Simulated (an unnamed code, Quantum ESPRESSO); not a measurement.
# honeycomb CdO, layer by layer, part 2 of 7

Wanted: polarisability and band edges of honeycomb CdO, layer by layer.

Quantum ESPRESSO 7.5; plane-wave DFT, PBE, GBRV ultrasoft pseudopotentials; geometry by the unnamed code with PAW datasets.

So far: Set-up; Relaxation with the unnamed code, 1 layer.

**3. Self-consistent run, 1 layer: no field**

The zero-field run is the reference. tefield and dipfield are on already, so that all runs share k-points and boundary.

Level of this step: plane-wave DFT, PBE, GBRV ultrasoft pseudopotentials (Quantum ESPRESSO 7.5).

The input, n1.f0.in:

```
&control
  prefix = 'n1.f0'
  outdir = './out'
  pseudo_dir = './pseudo'
  calculation = 'scf'
  tprnfor = .true.
  tefield = .true.
  dipfield = .true.
/
&system
  ibrav = 0
  nat = 2
  ntyp = 2
  ecutwfc = 40
  ecutrho = 200
  occupations = 'smearing'
  smearing = 'fd'
  degauss = 0.004
  edir = 3
  emaxpos = 0.97
  eopreg = 0.04
  eamp = 0.0
  nbnd = 13
/
&electrons
  conv_thr = 1e-09
  mixing_beta = 0.4
  electron_maxstep = 120
  mixing_mode = 'plain'
/
ATOMIC_SPECIES
  O   15.9990  o_pbe_v1.2.uspp.F.UPF
  Cd  112.4140  cd_pbe_v1.uspp.F.UPF
CELL_PARAMETERS angstrom
  3.66608823666294 -0.00000000000000 0.00000000000000
  -1.83304411833147 3.17492554546540 0.00000000000000
  0.00000000000000 0.00000000000000 17.00000000000000
ATOMIC_POSITIONS crystal
  O   0.666666666667 0.333333333333 0.500000107428
  Cd  0.333333333333 0.666666666667 0.499999892572
K_POINTS automatic
  12 12 1 0 0 0
```

On the command line:

```sh
$ OMP_NUM_THREADS=1 mpirun -n 4 pw.x -nk 4 -in n1.f0.in > n1.f0.out
```

Output:

```text
Program PWSCF v.7.5 starts
[citation notice left out]

     Parallel version (MPI & OpenMP), running on       4 processor cores
     Number of MPI processes:                 4
     Threads/MPI process:                     1

     MPI processes distributed on     1 nodes
[...]
Current dimensions of program PWSCF are:
     Max number of different atomic species (ntypx) = 10
     Max number of k-points (npk) =  40000
     Max angular momentum in pseudopotentials (lmaxx) =  4
     Presently no symmetry can be used with electric field

     K-points division:     npool     =       4
     Subspace diagonalization in iterative solution of the eigenvalue problem:
     a serial algorithm will be used

     G-vector sticks info
     --------------------
     sticks:   dense  smooth     PW     G-vecs:    dense   smooth      PW
     Sum         661     517    163                63781    45501    8407

     Using Slab Decomposition

     bravais-lattice index     =            0
     lattice parameter (alat)  =       6.9279  a.u.
     unit-cell volume          =    1335.3096 (a.u.)^3
     number of atoms/cell      =            2
     number of atomic types    =            2
     number of electrons       =        18.00
     number of Kohn-Sham states=           13
     kinetic-energy cutoff     =      40.0000  Ry
     charge density cutoff     =     200.0000  Ry
     scf convergence threshold =      1.0E-09
     mixing beta               =       0.4000
     number of iterations used =            8  plain     mixing
     Exchange-correlation= SLA  PW   PBE  PBE
                           (   1   4   3   4   0   0   0)

     celldm(1)=   6.927903  celldm(2)=   0.000000  celldm(3)=   0.000000
     celldm(4)=   0.000000  celldm(5)=   0.000000  celldm(6)=   0.000000

     crystal axes: (cart. coord. in units of alat)
               a(1) = (   1.000000  -0.000000   0.000000 )
               a(2) = (  -0.500000   0.866025   0.000000 )
               a(3) = (   0.000000   0.000000   4.637095 )

     reciprocal axes: (cart. coord. in units 2 pi/alat)
               b(1) = (  1.000000  0.577350 -0.000000 )
               b(2) = (  0.000000  1.154701 -0.000000 )
               b(3) = ( -0.000000 -0.000000  0.215652 )

     PseudoPot. # 1 for O  read from file:
     ./pseudo/o_pbe_v1.2.uspp.F.UPF
     Pseudo is Ultrasoft + core correction, Zval =  6.0
     Generated by new atomic code, or converted to UPF format
     Using radial grid of  737 points,  5 beta functions with:
                l(1) =   0
                l(2) =   0
                l(3) =   1
                l(4) =   1
                l(5) =   2
     Q(r) pseudized with  8 coefficients,  rinner =    0.900   0.900   0.900
                                                       0.900   0.900

     PseudoPot. # 2 for Cd read from file:
     ./pseudo/cd_pbe_v1.uspp.F.UPF
     Pseudo is Ultrasoft + core correction, Zval = 12.0
     Generated by new atomic code, or converted to UPF format
     Using radial grid of  889 points,  6 beta functions with:
                l(1) =   0
                l(2) =   0
                l(3) =   1
                l(4) =   1
                l(5) =   2
                l(6) =   2
     Q(r) pseudized with  6 coefficients,  rinner =    1.000   1.000   1.000
                                                       1.000   1.000

     atomic species   valence    mass     pseudopotential
     O                 6.00    15.99900     O ( 1.00)
     Cd               12.00   112.41400     Cd( 1.00)

     No symmetry found

   Cartesian axes

     site n.     atom                  positions (alat units)
         1        O      tau(   1) = (   0.5000000   0.2886751   2.3185481  )
         2        Cd     tau(   2) = (  -0.0000000   0.5773503   2.3185471  )

     number of k points=    74  Fermi-Dirac smearing, width (Ry)=  0.0040
                       cart. coord. in units 2pi/alat
        k(    1) = (   0.0000000   0.0000000   0.0000000), wk =   0.0138889
        k(    2) = (   0.0000000   0.0962250   0.0000000), wk =   0.0277778
        k(    3) = (   0.0000000   0.1924501   0.0000000), wk =   0.0277778
        k(    4) = (   0.0000000   0.2886751   0.0000000), wk =   0.0277778
        k(    5) = (   0.0000000   0.3849002   0.0000000), wk =   0.0277778
        k(    6) = (   0.0000000   0.4811252   0.0000000), wk =   0.0277778
        k(    7) = (   0.0000000  -0.5773503   0.0000000), wk =   0.0138889
        k(    8) = (   0.0833333   0.0481125   0.0000000), wk =   0.0277778
        k(    9) = (   0.0833333   0.1443376   0.0000000), wk =   0.0277778
        k(   10) = (   0.0833333   0.2405626   0.0000000), wk =   0.0277778
[...]
k(   74) = (  -0.5000000  -0.8660254   0.0000000), wk =   0.0138889

     Dense  grid:    63781 G-vectors     FFT dimensions: (  32,  32, 150)

     Smooth grid:    45501 G-vectors     FFT dimensions: (  27,  27, 135)

     Check: negative core charge=   -0.000001

     Initial potential from superposition of free atoms

     starting charge      17.5000, renormalised to      18.0000

     negative rho (up, down):  2.306E-02 0.000E+00

     Adding external electric field

     Computed dipole along edir(3) :
        Dipole               -0.0000 Ry au,         -0.0000 Debye
        Dipole field         -0.0000 Ry au,

        Potential amp.        0.0000 Ry
        Total length         30.8403 bohr

     Starting wfcs are   13 randomized atomic wfcs

     Self-consistent Calculation

     iteration #  1     ecut=    40.00 Ry     beta= 0.40
     Davidson diagonalization with overlap
     ethr =  1.00E-02,  avg # of iterations =  7.6

     negative rho (up, down):  2.275E-02 0.000E+00

     Adding external electric field

     Computed dipole along edir(3) :
        Dipole                0.0000 Ry au,          0.0000 Debye
        Dipole field          0.0000 Ry au,

        Potential amp.       -0.0000 Ry
        Total length         30.8403 bohr

     total energy              =    -146.88067047 Ry
     estimated scf accuracy    <       0.33251708 Ry

     iteration #  2     ecut=    40.00 Ry     beta= 0.40
[...]
negative rho (up, down):  2.292E-02 0.000E+00

[...]
Dipole                0.0002 Ry au,          0.0004 Debye
[...]
total energy              =    -146.96613575 Ry
     estimated scf accuracy    <       0.12699872 Ry

     iteration #  3     ecut=    40.00 Ry     beta= 0.40
[...]
negative rho (up, down):  2.326E-02 0.000E+00

[...]
Dipole               -0.0001 Ry au,         -0.0004 Debye
[...]
total energy              =    -146.98397988 Ry
     estimated scf accuracy    <       0.00718422 Ry

     iteration #  4     ecut=    40.00 Ry     beta= 0.40
[...]
negative rho (up, down):  2.344E-02 0.000E+00

[...]
Dipole                0.0001 Ry au,          0.0002 Debye
[...]
total energy              =    -146.98439154 Ry
     estimated scf accuracy    <       0.00050204 Ry

     iteration #  5     ecut=    40.00 Ry     beta= 0.40
[...]
negative rho (up, down):  2.350E-02 0.000E+00

[...]
Dipole               -0.0001 Ry au,         -0.0002 Debye
[...]
total energy              =    -146.98450252 Ry
     estimated scf accuracy    <       0.00001915 Ry

     iteration #  6     ecut=    40.00 Ry     beta= 0.40
[...]
negative rho (up, down):  2.354E-02 0.000E+00

[...]
Dipole                0.0000 Ry au,          0.0001 Debye
[...]
total energy              =    -146.98451777 Ry
     estimated scf accuracy    <       0.00000447 Ry

     iteration #  7     ecut=    40.00 Ry     beta= 0.40
[...]
negative rho (up, down):  2.355E-02 0.000E+00

[...]
Dipole               -0.0000 Ry au,         -0.0000 Debye
[...]
total energy              =    -146.98451830 Ry
     estimated scf accuracy    <       0.00000044 Ry

     iteration #  8     ecut=    40.00 Ry     beta= 0.40
[...]
negative rho (up, down):  2.355E-02 0.000E+00

[...]
Dipole                0.0000 Ry au,          0.0000 Debye
[...]
total energy              =    -146.98451850 Ry
     estimated scf accuracy    <       0.00000003 Ry

     iteration #  9     ecut=    40.00 Ry     beta= 0.40
[...]
negative rho (up, down):  2.355E-02 0.000E+00

[...]
Dipole               -0.0000 Ry au,         -0.0000 Debye
[...]
total energy              =    -146.98451852 Ry
     estimated scf accuracy    <          1.8E-09 Ry

     iteration # 10     ecut=    40.00 Ry     beta= 0.40
[...]
negative rho (up, down):  2.356E-02 0.000E+00

[...]
Dipole               -0.0000 Ry au,         -0.0000 Debye
[...]
End of self-consistent calculation

          k = 0.0000 0.0000 0.0000 (  5639 PWs)   bands (ev):

   -19.6477 -10.4375 -10.4375  -9.5204  -9.5204  -9.4678  -4.8327  -3.0412
    -3.0412  -2.2662   0.9676   1.4438   2.5219

          k = 0.0000 0.0962 0.0000 (  5634 PWs)   bands (ev):

   -19.6316 -10.4280 -10.3959  -9.5460  -9.5231  -9.4517  -4.7590  -3.4881
    -3.1461  -1.8295   1.0324   1.5502   2.6376

          k = 0.0000 0.1925 0.0000 (  5664 PWs)   bands (ev):

   -19.5877 -10.3885 -10.2775  -9.6132  -9.5304  -9.4088  -4.5579  -4.2160
    -3.4318  -1.1200   1.2221   1.8681   2.8930

          k = 0.0000 0.2887 0.0000 (  5690 PWs)   bands (ev):

   -19.5280 -10.2997 -10.1031  -9.6987  -9.5403  -9.3492  -4.9954  -4.2830
    -3.8233  -0.3293   1.5247   2.3940   3.3241

          k = 0.0000 0.3849 0.0000 (  5702 PWs)   bands (ev):

   -19.4686 -10.1622  -9.9105  -9.7781  -9.5502  -9.2801  -5.7356  -4.2213
    -4.0065   0.5173   1.9199   3.1203   3.9306

          k = 0.0000 0.4811 0.0000 (  5726 PWs)   bands (ev):

   -19.4254 -10.0223  -9.8330  -9.7549  -9.5575  -9.2092  -6.3044  -4.5208
    -3.8027   1.3599   2.3416   3.7835   4.1297

[...]
the Fermi energy is    -2.6248 ev

!    total energy              =    -146.98451852 Ry
     estimated scf accuracy    <          7.0E-10 Ry
     smearing contrib. (-TS)   =      -0.00000129 Ry
     internal energy E=F+TS    =    -146.98451723 Ry

     The total energy is F=E-TS. E is the sum of the following terms:
     one-electron contribution =    -460.52188445 Ry
     hartree contribution      =     239.48239275 Ry
     xc contribution           =     -46.64944825 Ry
     ewald contribution        =     120.70442273 Ry
     electric field correction =       0.00000000 Ry

     convergence has been achieved in  10 iterations

     negative rho (up, down):  2.356E-02 0.000E+00

     Forces acting on atoms (cartesian axes, Ry/au):

     atom    1 type  1   force =     0.00000181   -0.00000122    0.00000015
     atom    2 type  2   force =    -0.00000181    0.00000122   -0.00000015

     Total force =     0.000003     Total SCF correction =     0.000011
     SCF correction compared to forces is large: reduce conv_thr to get better values

[...]
=------------------------------------------------------------------------------=
   JOB DONE.
=------------------------------------------------------------------------------=
```

Read from the output:

```
free energy                          : -1999.8263 eV
Fermi energy                         : -2.625 eV
dipole along the normal              : 0 e·Å
valence top, on the run's zero       : -3.041 eV
conduction bottom, on the run's zero : -2.266 eV
gap by band count                    : 0.7750 eV
```

The run needed 10 iterations to bring the estimated error under 1e-09 Ry.

**4. Electrostatic potential, 1 layer**

plot_num = 11 writes the bare and Hartree potential. It leaves out exchange and correlation, which fade slowly, so it flattens close to the surface.

The input, n1.f0.pot.in:

```
&inputpp
  prefix = 'n1.f0'
  outdir = './out'
  filplot = 'n1.f0.pot.dat'
  plot_num = 11
/
```

On the command line:

```sh
$ OMP_NUM_THREADS=1 mpirun -n 4 pp.x -in n1.f0.pot.in > n1.f0.pot.out
```

Output:

```text
[banner, memory and clock lines left out]
Program POST-PROC v.7.5 starts

          URL

     ./out/n1.f0.save/

     IMPORTANT: XC functional enforced from input :
     Exchange-correlation= PBE
                           (   1   4   3   4   0   0   0)
     Any further DFT definition will be discarded
     Please, verify this is what you really want

     Check: negative core charge=   -0.000001

     negative rho (up, down):  2.356E-02 0.000E+00

     Adding external electric field

     Computed dipole along edir(3) :
        Dipole               -0.0000 Ry au,         -0.0000 Debye
        Dipole field         -0.0000 Ry au,

        Potential amp.        0.0000 Ry
        Total length         30.8403 bohr

     Calling punch_plot, plot_num =  11

     Adding external electric field

     Computed dipole along edir(3) :
        Dipole               -0.0000 Ry au,         -0.0000 Debye
        Dipole field         -0.0000 Ry au,

        Potential amp.        0.0000 Ry
        Total length         30.8403 bohr

     Writing data to file  n1.f0.pot.dat
     Message from routine chdens:
     namelist plot not found or invalid, exiting
```

This step gave:

| Quantity | Value |
| --- | --- |
| slope of the potential above | 4.48e-5 eV/Å |
| upper vacuum line continued to the top atoms, over the valence top | 5.017 eV |
| slope of the potential below | -3.90e-5 eV/Å |
| lower vacuum line continued to the bottom atoms, over the valence top | 5.017 eV |
| vacuum level at the upper face over the valence top of the mesh | 5.017 eV |
| vacuum level at the lower face over the valence top of the mesh | 5.017 eV |

Electrostatic potential energy of an electron, with the sawtooth; zero at the highest filled level of the SCF mesh. The potential energy, planar mean by z:

| z (Å) | potential energy, planar mean (eV) |
| --- | --- |
| 0 | 5.02 |
| 1 | 5.02 |
| 2 | 5.02 |
| 3 | 5.02 |
| 4 | 5.02 |
| 5 | 5.02 |
| 6 | 4.99 |
| 7 | 4.53 |
| 8 | -4.47 |
| 9 | -4.47 |
| 10 | 4.53 |
| 11 | 4.99 |
| 12 | 5.02 |
| 13 | 5.02 |
| 14 | 5.02 |
| 15 | 5.02 |
| 16 | 5.02 |

**5. Ground state, 1 layer: field 0.1 V/Å**

eamp is the field in Hartree atomic units (1 a.u. = 51.42 V/Å). With dipfield on, it is the field in the vacuum beside an isolated sheet. The run starts from the density of the one before.

n1.f1.in is the input of step 3 with these lines changed:

```diff
@@ -1,3 +1,3 @@
 &control
-  prefix = 'n1.f0'
+  prefix = 'n1.f1'
   outdir = './out'
@@ -21,3 +21,3 @@
   eopreg = 0.04
-  eamp = 0.0
+  eamp = 0.00194469
   nbnd = 13
@@ -29,2 +29,3 @@
   mixing_mode = 'plain'
+  startingpot = 'file'
 /
```

On the command line:

```sh
$ cp -r out/n1.f0.save out/n1.f1.save
$ OMP_NUM_THREADS=1 mpirun -n 4 pw.x -nk 4 -in n1.f1.in > n1.f1.out
```

Output:

```text
[banner, memory and clock lines left out]
Program PWSCF v.7.5 starts
[...]
number of electrons       =        18.00
     number of Kohn-Sham states=           13
     kinetic-energy cutoff     =      40.0000  Ry
     charge density cutoff     =     200.0000  Ry
[...]
number of k points=    74  Fermi-Dirac smearing, width (Ry)=  0.0040
[...]
Dense  grid:    63781 G-vectors     FFT dimensions: (  32,  32, 150)
[...]
The initial density is read from file :
[...]
negative rho (up, down):  2.356E-02 0.000E+00
[...]
Starting wfcs are   13 randomized atomic wfcs
[...]
negative rho (up, down):  2.354E-02 0.000E+00
[...]
estimated scf accuracy    <       0.00038924 Ry
[...]
negative rho (up, down):  2.354E-02 0.000E+00
[...]
estimated scf accuracy    <       0.00002787 Ry
[...]
negative rho (up, down):  2.354E-02 0.000E+00
[...]
estimated scf accuracy    <       0.00000096 Ry
[...]
negative rho (up, down):  2.355E-02 0.000E+00
[...]
estimated scf accuracy    <       0.00000024 Ry
[...]
negative rho (up, down):  2.355E-02 0.000E+00
[...]
estimated scf accuracy    <       0.00000003 Ry
[...]
negative rho (up, down):  2.356E-02 0.000E+00
[...]
estimated scf accuracy    <          5.1E-09 Ry
[...]
negative rho (up, down):  2.356E-02 0.000E+00
[...]
Computed dipole along edir(3) :
        Dipole                0.0290 Ry au,          0.0737 Debye
        Dipole field          0.0003 Ry au,
        E field amplitude [Ha a.u.]:  1.9447E-03
        Potential amp.        0.1031 Ry
        Total length         30.8403 bohr
[...]
the Fermi energy is    -2.6111 ev
!    total energy              =    -146.98457493 Ry
     estimated scf accuracy    <          8.9E-10 Ry
     smearing contrib. (-TS)   =      -0.00000130 Ry
     internal energy E=F+TS    =    -146.98457363 Ry
[...]
one-electron contribution =    -460.52088034 Ry
     hartree contribution      =     239.48135603 Ry
     xc contribution           =     -46.64936725 Ry
     ewald contribution        =     120.70442273 Ry
     electric field correction =      -0.00010480 Ry
     convergence has been achieved in   7 iterations
     negative rho (up, down):  2.356E-02 0.000E+00
[...]
Total force =     0.001728     Total SCF correction =     0.000088
[...]
```

Numbers from this step:

```
free energy                          : -1999.8270 eV
Fermi energy                         : -2.611 eV
dipole along the normal              : 0.01534 e·Å
valence top, on the run's zero       : -3.027 eV
conduction bottom, on the run's zero : -2.253 eV
gap by band count                    : 0.7744 eV
```

**6. Electrostatic potential, 1 layer**

The input, n1.f1.pot.in:

```
&inputpp
  prefix = 'n1.f1'
  outdir = './out'
  filplot = 'n1.f1.pot.dat'
  plot_num = 11
/
```

On the command line:

```sh
$ OMP_NUM_THREADS=1 mpirun -n 4 pp.x -in n1.f1.pot.in > n1.f1.pot.out
```

This step gave:

* slope of the potential above: 0.1000 eV/Å
* upper vacuum line continued to the top atoms, over the valence top: 4.899 eV
* slope of the potential below: 0.09995 eV/Å
* lower vacuum line continued to the bottom atoms, over the valence top: 5.137 eV

The slope in the vacuum is 0.100 eV/Å for an applied 0.10 V/Å, as it should be.

(Continued in part 3 of 7.)

[Logs are printed without paths, hosts, clocks, repeated set-up lines and the standing remarks that a program may print on its own settings, such as how far it seeks lower states.]

[Hosts, paths, dates, database ids (printed as entryN), source tags and the programs' standing remarks are cut or masked in the printed files.]

[Maps of the electrostatic potential energy from the unnamed code leave out the sawtooth potential of an applied field or a dipole correction, so their vacuum need not be flat; planar profiles and work functions include it.]
